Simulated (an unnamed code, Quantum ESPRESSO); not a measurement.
# Biaxial stiffness, residual stress and third-order constant of a Mo₂CCl₂ monolayer from total energies

## What is wanted

A group that stretches Mo₂CCl₂ over a cavity, or bonds it to a substrate that expands, needs the tension the monolayer carries at a given strain. It also needs to know how far a linear law holds. Total energies at −1.5, 0, 1.5 and 3 % biaxial strain supply both. A further run at −3 % is kept out of the fit to test the harmonic and the cubic law.

## The model

For equal strains ε along both in-plane axes, the elastic energy per unstrained area of a hexagonal sheet is

u = ½C₁₁ε² + C₁₂ε² + ½C₂₂ε² = Kε², with K = C₁₁ + C₁₂.

The starting cell need not lie exactly at the minimum of the energies used here, and bonds are not perfect springs. A linear and a cubic term are therefore added, and the series is cut there:

ΔE = aε + bε² + cε³

Y = ΔE/ε = a + bε + cε²

The rows at ±h give b as the slope of Y and a + ch² as its mean. The outer row then fixes c. Stretching by dε along both axes does work 2σ dε per area, so the stress at zero strain is σ₀ = a/2A.

The heights of the atoms are held at their values in the unstrained sheet, so K is a clamped stiffness.

| quantity | symbol | value | unit | origin |
| --- | --- | --- | --- | --- |
| area of the unstrained cell | A | 9.774 | Å² | computed [1] |
| strain step | h | 1.5 | % | setting of the series |
| strain of the outer fitted row | ε_4 | 3 | % | setting of the series |
| strain of the withheld run | ε^* | −3 | % | setting of the series |
| energy of the cell at −1.5 % less that at zero strain | E_- | 45.24 | meV | computed [2] |
| energy of the cell at 1.5 % less that at zero strain | E_+ | 44.57 | meV | computed [2] |
| energy of the cell at 3 % less that at zero strain | E_4 | 170.90 | meV | computed [2] |

[1] Computed: unnamed code, plane-wave DFT, PBE, unnamed-code PAW.

[2] Computed: Quantum ESPRESSO 7.5, plane-wave DFT, PBE, GBRV ultrasoft pseudopotentials.

Constants: e = 1.6022×10⁻¹⁹ C.

## Working

Strains are kept in per cent, so Y is in meV per %.

Y₋ = 45.24/(−1.500) = −30.16 meV per %

Y₊ = 44.57/1.500 = 29.71 meV per %

Y₄ = 170.90/3.000 = 56.97 meV per %

The slope and the mean of the inner pair are

b = (Y₊ − Y₋)/2h = (29.71 + 30.16)/(2 × 1.500) = 19.96 meV per %²

a₂ = (Y₊ + Y₋)/2 = (29.71 − 30.16)/2 = −0.2250 meV per %

Here a₂ is the linear coefficient of the parabola through the three middle rows. The outer row gives the cubic coefficient:

c = (Y₄ − a₂ − bε₄)/(ε₄² − h²)

c = (56.97 + 0.2250 − 19.96 × 3.000)/(3.000² − 1.500²) = −2.685/6.750 = −0.398 meV per %³

The linear coefficient is then corrected for the cubic term:

a = a₂ − ch² = −0.2250 + 0.398 × 1.500² = 0.6705 meV per %

For the stiffness, 10⁻³ turns meV into eV, 10⁴ turns %⁻² into pure strain, e turns eV into J, and 10²⁰ turns Å⁻² into m⁻²:

K = b/A = 19.96 × 10⁻³ × 10⁴/9.774 × 1.6022×10⁻¹⁹ × 10²⁰ = 327.2 N/m

The energy is least near

ε₀ = −a/2b = −0.6705/(2 × 19.96) = −0.017 %

Since a = −2bε₀, the residual stress is σ₀ = −Kε₀, roughly 0.055 N/m in tension.

The third-order constant, relative to the stiffness and with ε as a pure number, is

100c/b = 100 × (−0.398)/19.96 = −1.99

so that, apart from the small linear term, u ≈ Kε²(1 − 1.99ε). The negative sign means that the monolayer softens when stretched and stiffens when compressed. This constant belongs to linear strain. With the finite strain η = ε + ½ε², η² already contains ε³, and the corresponding ratio is about −3.

The two predictions at ε* = −3 %, with products left unrounded until the sum, are

parabola: E*₂ = (−0.2250)(−3.000) + 19.96 × (−3.000)² = 180.3 meV

cubic: E*₃ = 0.6705 × (−3.000) + 19.96 × (−3.000)² + (−0.398)(−3.000)³ = 188.4 meV

| step | symbol | value | unit |
| --- | --- | --- | --- |
| Y at −h | Y_- | −30.16 | meV per % |
| Y at +h | Y_+ | 29.71 | meV per % |
| Y at the outer row | Y_4 | 56.97 | meV per % |
| harmonic coefficient | b | 19.96 | meV per %² |
| linear coefficient of the parabola through the three middle rows | a_2 | −0.2250 | meV per % |
| cubic coefficient | c | −0.398 | meV per %³ |
| linear coefficient with the cubic term | a | 0.6705 | meV per % |
| biaxial stiffness | K | 327.2 | N/m |
| strain of least energy | ε_0 | −0.017 | % |
| third-order constant over the stiffness | 100c/b | −1.99 | – |
| predicted energy, parabola | E^*_2 | 180.3 | meV |
| predicted energy, cubic | E^*_3 | 188.4 | meV |

| quantity | by hand | reference | unit | hand value less reference |
| --- | --- | --- | --- | --- |
| energy at −3 %, cubic law | 188.4 | 188.4 (a) | meV | 0 (+0.0 %) |
| energy at −3 %, parabola | 180.3 | 188.4 (a) | meV | −8.1 (−4.3 %) |

(a) Full calculation of the withheld strain, by Quantum ESPRESSO 7.5, plane-wave DFT, PBE, GBRV ultrasoft pseudopotentials.

## What the withheld run shows

The reference is a PBE calculation with the same code and settings as the fitted energies. It tests the shape of the law, not the stiffness of a real sheet.

The parabola is 8.1 meV too low, or 4.3 %. The cubic law raises the prediction by just this amount, so the missing cubic term accounts for the miss.

The cubic law agrees within rounding, although it extrapolates one step beyond the fitted range. This also limits the next term, dε⁴. A cubic makes the fourth difference of five equally spaced energies vanish, whereas a quartic term makes it 24dh⁴; the prediction would therefore miss by −24dh⁴. That is no more than about 0.1 meV here, too little to give the sign of d.

## How far to trust the three constants

**Stiffness.** The clamped heights are the main doubt. A free sheet thins under tension, which lowers its energy, so its stiffness is smaller than 327.2 N/m. An isotropic plate suggests the size. For in-plane stress σ, thickness stress σ_z, Young's modulus E and Poisson ratio ν,

Eε = (1 − ν)σ − νσ_z

Holding the thickness requires σ_z = 2νσ; freeing it sets σ_z = 0. Release therefore lowers the stiffness by the fraction 2ν²/(1 − ν), or roughly 10 to 25 % for ν between 0.2 and 0.3. Applying this to a sheet five atomic layers thick is a conjecture about size, not about sign. PBE often errs by several per cent the other way, towards too soft a lattice.

**Residual stress.** This is not a material property. The cell and heights were relaxed with another code and other atomic data sets, and such a change can leave an offset this small. The relaxation itself ended with a slight compressive stress, so stopping it early does not account for the tension found here. The value is also delicate: an error of 0.1 meV in E₊ alone would change a by about a tenth, and the parabola even gives a the opposite sign.

**Third-order constant.** The same error in E₊ would change c by about 4 %. Its clamped value need not equal that of a sheet with free heights.

The compressive branch applies only to a sheet held flat. A free monolayer would buckle well before −3 %, which the small periodic cell forbids.

The first improvement is to relax the heights at every strain, with the starting cell relaxed in the same code. A uniaxial series would separate C₁₁ from C₁₂. Indentation of a suspended monolayer would test the result, though vacancies and mixed terminations would complicate the comparison.

## Use in a design

Half the derivative of u gives the tension per unstrained length:

σ ≈ σ₀ + Kε(1 − 3ε)

For a membrane, σ₀ should be replaced by the measured pre-tension, which clamping and transfer determine. At 1 % added strain the clamped model gives about 3 N/m, and the cubic correction is only 3 % of that. A linear law is then sufficient, and the doubt in K matters far more.

The frequency of a tensioned drum varies as the square root of tension. Where the imposed strain supplies most of that tension, a 20 % error in K becomes about 10 % in frequency. This is tolerable for choosing a cavity size, but not for calibrating a strain sensor, which needs the relaxed stiffness or a measured one. The result should stay in N/m, because conversion to GPa requires a conventional thickness.

Measured cost of this study's runs, whether or not they are used above (PBE, Mo2CCl2, k-mesh 12×12×1), on shared hosts:

| program | run | atoms | cutoff | hardware | wall time |
| --- | --- | --- | --- | --- | --- |
| unnamed code | cell relaxation | 5 | 420 eV | 2 threads of Arm Neoverse V2 | 44 s |
